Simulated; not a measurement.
# One crystal, many levels of theory: BeS (honeycomb bilayer)

Wanted: a ladder of band gaps for BeS (honeycomb bilayer), from density functionals to G0W0.

Calculated with an electronic-structure code; density functionals, hybrids and G0W0, plane waves, PAW.

## (1) The structure

The cell holds 4 atoms: 2 Be and 2 S. Its edges and angles: a = 3.428 Å, b = 3.428 Å, c = 29.600 Å, α = 90.0°, β = 90.0°, γ = 120.0°. Regions: layer 1 (BeS-hc), 2 atoms (1 Be and 1 S); layer 2 (BeS-hc), 2 atoms (1 Be and 1 S). Vacuum lies along c.

The structure was relaxed with PBEsol-D3(BJ). The runs that relaxed it are not among those shown. The default PAW set here is soft_2. Its files were made with PBE. The Coulomb interaction is cut off across the vacuum.

## (2) PBEsol on the 6×6×1 mesh

Levels along a band path and on the mesh show where this functional puts the band edges.

This step: DFT, PBEsol, plane waves, PAW.

input.yaml reads:

```yaml
crystal:
  lattice:
    - [3.4279533215, 0.0, 0.0]
    - [-1.7139766608, 2.9686946594, 0.0]
    - [0.0, 0.0, 29.6]
  atoms:
    - { symbol: Be, position: [0.3333333333, 0.6666666667, 0.4498590518] }
    - { symbol: S, position: [0.6666666667, 0.3333333333, 0.4460647777] }
    - { symbol: Be, position: [0.6666666667, 0.3333333333, 0.5462707596] }
    - { symbol: S, position: [0.0, 0.0, 0.5539352223] }
  periodic: [true, true, false]
kpoints:
  mp_grid: { grid: [6, 6, 1] }
  band_path:
    path:
      - [0, 0, 0]
      - [0.5, 0, 0]
      - [0.3333333333333, 0.3333333333333, 0]
      - [0, 0, 0]
    npoints: 10
hamiltonian:
  xc: pbesol
scf:
  occupations: { method: fermi_dirac, width: 0.02 }
  n_extra_bands: 5
output:
  eigenvalues: true
  write_density: true
  write_potential: true
  elf: true
  volumetric_format: npy
```

Run with:

```bash
$ dft run input.yaml --threads 4 --pin off --max-ram 17510MiB --backend cpu --events-out ev --progress --plain --runs-dir out
```

Numbers of over 12 decimals in the logs are rounded to 6 here.

Output:

```text
scf.n_extra_bands = 5 over 8 filled bands (N_el = 16.0): the run solves 13 bands
Engine: dft, aarch64-unknown-linux-gnu
Pseudopotentials: kind: paw
Pseudopotential: Be, paw, valence charge 2, recommended cutoff 420 eV (normal), Be.paw
Pseudopotential: S, paw, valence charge 6, recommended cutoff 420 eV (normal), S.paw
Functional definition: PBEsol
  exchange = pbesol_x
  correlation = pbesol_c
Crystal: 4 atoms, lattice volume = 301.226 Å³
Basis set: ecut = 420 eV, 5847 PW (Γ)
Bands: 13, of which v1, the nominal top of the filled ones, is band 8 counted from 1 (7 counted from 0)
Symmetry: 6 space group operations
Space group: P3m1 (ITA 156), of the structure as read, at distance tolerance 6.7e-5 Å
k-points: 7 of 36 (time reversal used)
Non-local potential: Be, projectors of the file, l = 0: 2, l = 1: 2, l = 2: 1
Non-local potential: S, projectors of the file, l = 0: 2, l = 1: 2, l = 2: 2
PAW form: soft (Blöchl's): semilocal exchange-correlation on the pseudo side does not see the compensation charge
PAW frozen core: Be, regenerated for the run's functional, and the local potential with it (the file was generated under x = pbe(κ = 0.804, μ = 0.219515), c = pbe(β = 0.066725))
PAW frozen core: S, regenerated for the run's functional, and the local potential with it (the file was generated under x = pbe(κ = 0.804, μ = 0.219515), c = pbe(β = 0.066725))
PAW one-centre angular grid: Be, 110 points (default); XC on 64 Gauss nodes
PAW one-centre angular grid: S, 110 points (default); XC on 64 Gauss nodes
Initial density: superposition of atomic densities (neutral atoms: chi_scale 0, normalization atom), corrected by the library's trained network
Initial wavefunctions: pseudopotential atomic-orbital guess
Functional: x = pbesol(κ = 0.804, μ = 0.123457), c = pbesol(β = 0.046)
SCF iter   1: F=—  HF=-1953.787482 eV  |F-HF|=—  |Δ(HF+E_count)|=         —  Δρ=1.95e-3  dr2=2.51e-2  ethr=1.77e-3  ⟨swp⟩=17.1  Hψ=1113  notcnv=0
preconditioner: auto → none  [insulator: Δε(μ)=3.399 eV  Ē_g=10.726 eV  σ=0.020 eV  W_gap=1.00  n_scr=14 (ndim 8)  ℏωp=8.6 eV  f_vac=0.745  D(μ)=0.00/eV (n_scr^D=0)  ε∞_Penn≈1.6]
SCF iter   2: F=—  HF=-1953.782661 eV  |F-HF|=—  |Δ(HF+E_count)|=   4.82e-3  Δρ=7.02e-4  dr2=6.27e-3  ethr=1.57e-4  ⟨swp⟩=4.1  Hψ=291  notcnv=0  defer=7
SCF iter   3: F=—  HF=-1953.783085 eV  |F-HF|=—  |Δ(HF+E_count)|=   4.24e-4  Δρ=5.09e-4  dr2=6.05e-3  ethr=3.92e-5  ⟨swp⟩=4.1  Hψ=188  notcnv=0  defer=7
SCF iter   4: F=—  HF=-1953.782130 eV  |F-HF|=—  |Δ(HF+E_count)|=   9.55e-4  Δρ=2.19e-4  dr2=1.65e-4  ethr=3.78e-5  ⟨swp⟩=3.4  Hψ=202  notcnv=0  defer=7
SCF iter   5: F=—  HF=-1953.782358 eV  |F-HF|=—  |Δ(HF+E_count)|=   2.28e-4  Δρ=6.17e-5  dr2=4.57e-5  ethr=1.03e-6  ⟨swp⟩=3.9  Hψ=224  notcnv=0  defer=7
SCF iter   6: F=—  HF=-1953.782313 eV  |F-HF|=—  |Δ(HF+E_count)|=   4.48e-5  Δρ=2.76e-5  dr2=2.45e-6  ethr=2.85e-7  ⟨swp⟩=2.6  Hψ=135  notcnv=0  defer=7
SCF iter   7: F=—  HF=-1953.782316 eV  |F-HF|=—  |Δ(HF+E_count)|=   2.98e-6  Δρ=7.02e-6  dr2=5.59e-7  ethr=1.53e-8  ⟨swp⟩=3.6  Hψ=177  notcnv=0  defer=7
SCF iter   8: F=-1953.782316 eV  HF=-1953.782316 eV  |F-HF|=8.97e-9  |Δ(HF+E_count)|=   8.96e-8  Δρ=1.64e-6  dr2=1.63e-8  ethr=6.25e-10  ⟨swp⟩=11.9  Hψ=473  notcnv=0
SCF 1 converged in 8 iterations: F = -1953.782316 eV  dr2 = 1.63e-8
[...]
NSCF: frozen V_eff on 31 k-points
WARN: The output density's exchange-correlation potential varies sharply where the density is thin. Do not read a vacuum level from v_tot or v_xc, or from such a field of the output density. On a cell that repeats whose density bears no net charge and no dipole along the vacuum's axis use v_es (v_loc + v_h of the components); under efield.dipole_correction with no amplitude use v_es + v_field, which holds any externa [...]
SCF converged after 8 iterations
Free energy (F): -1953.782316 eV
Harris-Foulkes:  -1953.782316 eV  (|F-HF|=8.97e-9)
Internal energy: -1953.782316 eV  (E = F + TS)
E sigma→0 (E₀):  -1953.782316 eV
Fermi energy:    -4.715031 eV
--- Per-component energies (eV) ---
  E_band       = -179.240235
  E_kinetic    = 254.643114
  E_local      = -12821.644734  (includes V_loc(G=0)·N_el)
  E_nonlocal   = 66.499211
  E_hartree    = 6274.841242
  E_xc         = -230.866975
  E_vxc        = -215.501877  (∫ρ·V_xc dr)
  E_paw        = -1283.132967  (= ΣΔE_a)
  E_vpaw       = -12.921672  (= ΣTr[D̂ρ^β])
  E_aug_tail   = 0.000002  (compensation charges beyond the density's cutoff)
  E_ewald      = 5785.735830
  E_core_change = 0.142961  (= ΣΔE_core)
  E_smearing   = -0.000000  (= −TS)
  E_closure    = 0.000000  (closes the sum)
  Σ components = -1953.782316   (vs F -1953.782316, Δ=0.00e0)
--- Band table (eV; the first three rows and the last of 7) ---
  k-point 0: bands = [... 4 lower, -7.6747, -7.6506, -6.7651, -6.7651, -1.6432 (-1.6433°), -0.6156 (-0.6156°?), -0.6156 (-0.6156°?), -0.5172, ... 1 higher]
  k-point 1: bands = [... 4 lower, -8.1444, -8.0419, -7.3152, -7.2181, -1.3152 (-1.3152°), -0.8715 (-0.8718°), -0.4588 (-0.4602°), 0.2086, ... 1 higher]
  k-point 2: bands = [... 4 lower, -8.8582, -8.6264, -7.9167, -6.7781, -2.0342, -1.6253, -0.6660, -0.3811, ... 1 higher]
  k-point 6: bands = [... 4 lower, -10.1614, -10.1349, -7.3659, -6.4602, -2.8349, -1.5482, 1.0447, 1.6952, ... 1 higher]
  ° read free of the cell's end (the report's vacuum.weakly_bound_levels)
  °? not known for the slab's own: over its row's bound_up_to_ev there, or no deeper under its free states than its continued_xc_part_ev in size
```

The job ended after 2.6 s (4 threads of Arm Neoverse V1, shared host; peak memory 0.45 GiB).

The column dr2 measures how far the density is from self-consistency, as an energy; F and HF (Harris–Foulkes) agree once it is small.

This step gave:

```yaml
filled_bands: 8
gap: 3.496 eV
valence_top_at: K
conduction_bottom_at: M
least_direct_gap: 3.625 eV
cell_height: 29.60 Å
thickness_between_outer_atoms: 3.193 Å
ionisation_potential_top_face: 6.969 eV
electron_affinity_top_face: 3.473 eV
```

Over mesh and path the gap is 3.496 eV, from k = (0.333, 0.333, 0.000) to k = (0.500, 0.000, 0.000). The least direct gap found is 3.625 eV, at k = (0.333, 0.333, 0.000). The program's warnings for this run: xc potential rough in thin density.

## (3) PBEsol+SOC on the 6×6×1 mesh

This run has two-component orbitals with spin-orbit coupling.

This step: DFT, PBEsol with spin-orbit coupling, plane waves, PAW.

input.yaml, the sections that differ from step 2:

```yaml
kpoints:
  mp_grid: { grid: [6, 6, 1] }
  band_path:
    path: [[0.0, 0.0, 0.0], [0.5, 0.0, 0.0], [0.3333333333, 0.3333333333, 0.0]]
    npoints: 1
scf:
  occupations: { method: fixed }
  n_extra_bands: 10
magnetization:
  noncollinear: true
  spin_orbit: true
output:
  eigenvalues: true
# crystal, hamiltonian: as in step 2
```

Output:

```text
[...]
non-collinear run that drives no moment, with spin-orbit: no starting moment large enough to seed its density (crystal.atoms[].spin), no starting occupations that ask for one, no magnetisation constraint and no magnetic field, so the semilocal B_xc is pinned to zero
Crystal: 4 atoms, lattice volume = 301.226 Å³
Basis set: ecut = 420 eV, 5847 PW (Γ)
Bands: 26, of which v1, the nominal top of the filled ones, is band 16 counted from 1 (15 counted from 0)
Symmetry: 6 space group operations + 6 with time reversal
[...]
k-points: 7 of 36 (time reversal used)
Projection manifold: j_resolved (fully-relativistic pseudo-atomic orbitals)
[...]
site 1: m = (+0.0000, +0.0000, +0.0000) μB, |m| = 0.0000 μB  (R = 0.82 Å)
  site 2: m = (+0.0000, +0.0000, +0.0000) μB, |m| = 0.0000 μB  (R = 0.82 Å)
  site 3: m = (+0.0000, +0.0000, +0.0000) μB, |m| = 0.0000 μB  (R = 0.82 Å)
Free energy (F): -1953.793411 eV
[...]
Internal energy: -1953.793411 eV  (E = F + TS)
E sigma→0 (E₀):  -1953.793411 eV
Fermi energy:    -6.459592 eV
[...]
--- Band table (eV; the first three rows and the last of 7) ---
  k-point 0: bands = [... 12 lower, -6.7926, -6.7926, -6.7364, -6.7364, -1.6431 (-1.6432°), -1.6431 (-1.6432°), -0.6194 (-0.6195°?), -0.6194 (-0.6195°?), ... 6 higher]
  k-point 1: bands = [... 12 lower, -7.3257, -7.3111, -7.2150, -7.2116, -1.3156 (-1.3156°), -1.3145 (-1.3145°), -0.8718 (-0.8720°), -0.8712 (-0.8715°), ... 6 higher]
  k-point 2: bands = [... 12 lower, -7.9169, -7.9165, -6.7785, -6.7765, -2.0350, -2.0330, -1.6254, -1.6248, ... 6 higher]
  k-point 6: bands = [... 12 lower, -7.3669, -7.3644, -6.4604, -6.4596, -2.8354, -2.8340, -1.5482, -1.5479, ... 6 higher]
  ° read free of the cell's end (the report's vacuum.weakly_bound_levels)
[...]
[key lines of the parts left out:]
SCF converged after 9 iterations
Magnetization: |M| = 0.0000 μB,  M = (+0.0000, +0.0000, +0.0000) μB
```

The job ended after 7.6 s (4 threads; peak memory 0.97 GiB).

This step gave:

```yaml
gap: 3.496 eV
valence_top_at: K
conduction_bottom_at: M
least_direct_gap: 3.624 eV
cell_height: 29.60 Å
thickness_between_outer_atoms: 3.193 Å
ionisation_potential_top_face: 6.969 eV
electron_affinity_top_face: 3.473 eV
```

Over mesh and listed points the gap is 3.496 eV, from k = (0.333, 0.333, 0.000) to k = (0.500, 0.000, 0.000). The least direct gap found is 3.624 eV, at k = (0.333, 0.333, 0.000). PBEsol+SOC against PBEsol: 3.496 − 3.496 = +0.000 eV, with the same mesh, set of files (read in its fully relativistic form for the spin-orbit run) and cutoff, and both edges at the same k points. The spin-orbit run sees mesh and listed points alone, so its gap is an upper bound: the coupling can move an edge off these points, the more so as this crystal has no centre of inversion, and the change over the zone, its sign included where it is small, is not known.

## (4) HSE06 on the 6×6×1 mesh

HSE06 mixes in a quarter of exact exchange at short range.

This step: DFT, HSE06, plane waves, PAW.

Changes to input.yaml since step 3:

```diff
@@ -17,9 +17,6 @@
 hamiltonian:
-  xc: pbesol
+  xc: hse06
 scf:
   occupations: { method: fixed }
-  n_extra_bands: 10
-magnetization:
-  noncollinear: true
-  spin_orbit: true
+  n_extra_bands: 5
 output:
```

Output:

```text
[...]
davidson cushion auto → on  (no smearing: the cushion is to keep the highest requested band from converging to the state above it; pin scf.eigensolver.cushion to override)
Crystal: 4 atoms, lattice volume = 301.226 Å³
Basis set: ecut = 420 eV, 5847 PW (Γ)
Bands: 13, of which v1, the nominal top of the filled ones, is band 8 counted from 1 (7 counted from 0)
[... 1 set-up line as in the run before ...]
[...]
k-points: 7 of 36 (time reversal used)
[...]
k-point 0: bands = [... 4 lower, -8.4232, -8.3968, -7.4636, -7.4636, -1.3660, -0.3524, 0.0577, 0.0577, ... 1 higher]
  k-point 1: bands = [... 4 lower, -8.9202, -8.8247, -8.0395, -7.9435, -0.9069, -0.4257, 0.0071, 0.4487, ... 1 higher]
  k-point 2: bands = [... 4 lower, -9.6936, -9.4056, -8.7006, -7.4677, -1.4995, -1.0452, -0.0987, 0.2288, ... 1 higher]
  k-point 6: bands = [... 4 lower, -11.1675, -11.0998, -8.0622, -7.1460, -2.3046, -0.9736, 1.5816, 2.3183, ... 1 higher]
  the weakly bound empty levels are not read free of the cell's end (exact_exchange)
[key lines of the parts left out:]
Free energy (F): -1994.592422 eV
Fermi energy:    -7.146004 eV
```

The job ended after 33 s (4 threads; peak memory 1.3 GiB).

This step gave:

```yaml
gap: 4.661 eV
valence_top_at: K
conduction_bottom_at: M
least_direct_gap: 4.841 eV
ionisation_potential_top_face: 7.688 eV
electron_affinity_top_face: 3.027 eV
exact_exchange_fraction: 0.25
```

Over mesh and listed points the gap is 4.661 eV, from k = (0.333, 0.333, 0.000) to k = (0.500, 0.000, 0.000). The least direct gap found is 4.841 eV, at k = (0.333, 0.333, 0.000). HSE06 against PBEsol: 4.661 − 3.496 = +1.165 eV, with the same mesh, files and cutoff, and both edges at the same k points.

## (5) G0W0@PBEsol, 6×6×1 mesh, 444 empty bands, screening to 75 eV

G0W0 replaces the xc potential by a self-energy built once from the orbitals of the start. Levels are corrected in the window of bands that the input names, at points of the mesh.

This step: G0W0 on PBEsol, plane waves, PAW.

Changes to input.yaml since step 4:

```diff
@@ -13,11 +13,12 @@
   mp_grid: { grid: [6, 6, 1] }
-  band_path:
-    path: [[0.0, 0.0, 0.0], [0.5, 0.0, 0.0], [0.3333333333, 0.3333333333, 0.0]]
-    npoints: 1
 hamiltonian:
-  xc: hse06
+  xc: pbesol
 scf:
   occupations: { method: fixed }
-  n_extra_bands: 5
-output:
-  eigenvalues: true
+  convergence: { dr2_threshold: 1.0e-10 }
+gw:
+  n_empty_bands: 444
+  ecut_chi: 75.0
+  qp_bands: [v2, c2]
+  qp_kpoints: band_edges
+  screening: { model: contour_deformation }
```

Output:

```text
[...]
Crystal: 4 atoms, lattice volume = 301.226 Å³
Basis set: ecut = 420 eV, 5847 PW (Γ)
Bands: 12, of which v1, the nominal top of the filled ones, is band 8 counted from 1 (7 counted from 0)
[... 1 set-up line as in the run before ...]
[...]
k-points: 7 of 36 (time reversal used)
[...]
1    10     -0.8717    -4.2122    -2.9703    -8.0800  0.8329     0.0363     0.0258  root
[...]
6     7     -7.3660   -17.1762     1.9458   -14.0852  0.7696    -8.5334    -8.5111  root
     6     8     -6.4602   -17.3992     2.0345   -14.1851  0.7689    -7.6638    -7.6398  root
     6     9     -2.8350    -4.3364    -3.6387    -8.9255  0.8037    -1.8718    -1.8845  root
     6    10     -1.5482    -4.9988    -3.7409    -9.7491  0.7988    -0.5238    -0.5388  root
[key lines of the parts left out:]
SCF converged after 10 iterations
Free energy (F): -1953.782316 eV
Fermi energy:    -6.460177 eV
```

It took 2.8 min on 4 threads; peak memory 4 GiB.

Numbers from this step:

* bands summed: 452
* plane waves in the screening matrix: 479
* G0W0 gap over the corrected points: 5.607 eV
* k of the valence top: 0.3333, 0.3333, 0
* k of the conduction bottom: 0, -0.5, 0
* starting gap on the mesh: 3.496 eV
* Z at the valence top: 0.7689
* Z at the conduction bottom: 0.8083
* least direct G0W0 gap over the corrected points: 5.755 eV

Over all 7 irreducible mesh points the G0W0 gap is 5.607 eV, from k = (0.333, 0.333, 0.000) to k = (0.000, -0.500, 0.000). The PBEsol gap of this run on the mesh is 3.496 eV. The two states that bound the G0W0 gap lie that far apart at the start, so the correction of the gap is 5.607 − 3.496 = +2.111 eV.

## (6) All levels together

Each gap is the least one over the points named; times are wall times on shared hosts, not benchmarks. A G0W0 time includes the run's own self-consistent start. Runs with listed points see these and the mesh alone, so an edge that moves elsewhere is missed. Rows marked * are further runs, not shown as steps, whose inputs differ from the G0W0 step on the same start in the columns given; solver thresholds can differ too. Symmetry makes (0.500, 0.000, 0.000) and (0.000, -0.500, 0.000) one point.

| level | mesh | files, cutoff | bands summed, screening | points | gap (eV) | valence top | conduction bottom | least direct gap (eV) | time |
| --- | --- | --- | --- | --- | --- | --- | --- | --- | --- |
| PBEsol | 6×6×1 | soft_2 PAW, 420 eV | - | mesh and path | 3.496 | (0.333, 0.333, 0.000) | (0.500, 0.000, 0.000) | 3.625 | 2.6 s |
| PBEsol+SOC | 6×6×1 | soft_2 PAW, 420 eV | - | mesh and listed points | 3.496 | (0.333, 0.333, 0.000) | (0.500, 0.000, 0.000) | 3.624 | 7.6 s |
| HSE06 | 6×6×1 | soft_2 PAW, 420 eV | - | mesh and listed points | 4.661 | (0.333, 0.333, 0.000) | (0.500, 0.000, 0.000) | 4.841 | 33 s |
| G0W0@PBEsol* | 6×6×1 | soft_2 PAW, 420 eV | 187, 41 eV | all 7 irreducible mesh points | 5.520 | (0.333, 0.333, 0.000) | (0.000, -0.500, 0.000) | 5.661 | 31 s |
| G0W0@PBEsol | 6×6×1 | soft_2 PAW, 420 eV | 452, 75 eV | all 7 irreducible mesh points | 5.607 | (0.333, 0.333, 0.000) | (0.000, -0.500, 0.000) | 5.755 | 2.8 min |

## (7) Summary of results

| Quantity | Value |
| --- | --- |
| PBEsol, over mesh and path | 3.496 eV |
| PBEsol+SOC, over mesh and listed points | 3.496 eV |
| HSE06, over mesh and listed points | 4.661 eV |
| G0W0@PBEsol (452 bands, 6×6×1), over all 7 irreducible mesh points | 5.607 eV |
| known limits | finite bands, screening cutoff and k mesh; no spin-orbit coupling in G0W0 |

The rows run from 3.496 eV (PBEsol+SOC) to 5.607 eV (G0W0@PBEsol (452 bands, 6×6×1)). They differ in bands and screening cutoff of G0W0 and the points over which the gap was sought as well as in level, so only pairs that share these are like for like. PBEsol+SOC against PBEsol: 3.496 − 3.496 = +0.000 eV, with the same mesh, set of files (read in its fully relativistic form for the spin-orbit run) and cutoff, and both edges at the same k points. The spin-orbit run sees mesh and listed points alone, so its gap is an upper bound: the coupling can move an edge off these points, the more so as this crystal has no centre of inversion, and the change over the zone, its sign included where it is small, is not known. HSE06 against PBEsol: 4.661 − 3.496 = +1.165 eV, with the same mesh, files and cutoff, and both edges at the same k points. G0W0@PBEsol (452 bands, 6×6×1) moves the gap of its own start on the mesh by 5.607 − 3.496 = +2.111 eV, between the same two levels. Both edges that PBEsol shows over mesh and path lie at k points where levels were corrected. Levels at other points were not corrected, so a lower G0W0 gap elsewhere in the zone is not ruled out. What spin-orbit coupling does to the G0W0 levels was not computed, so no sum with the G0W0 gap is formed. For G0W0@PBEsol: from 187 bands and 41 eV to 452 bands and 75 eV the gap moves by 5.607 − 5.520 = +0.087 eV; bands and screening cutoff rise together, so their parts are not told apart. Two runs can't test a law of convergence, so the limit is not known. The G0W0 runs are scalar-relativistic. No pair of G0W0 runs that differ in the mesh alone is shown (6×6×1 is a supercell whose nearest images lie 21 Å apart), so the error from the mesh is not known here. G0W0 is shown with one set of atomic data (soft_2 PAW), so the error from the files is not known here.

[Paths, hosts, dates, memory and timing lines, banners, echoed tables and standing remarks are left out of the program output.]

[Logs are printed without paths, hosts, clocks, repeated set-up lines and the standing remarks that a program may print on its own settings, such as how far it seeks lower states.]

[Runs of the session that timed out or met a known fault of the program may be left out.]

[Cells called generated may have been cut or substituted from an entry of the Crystallography Open Database or the Materials Project.]

[Hosts, paths, dates, database ids (printed as entryN), source tags and the programs' standing remarks are cut or masked in the printed files.]
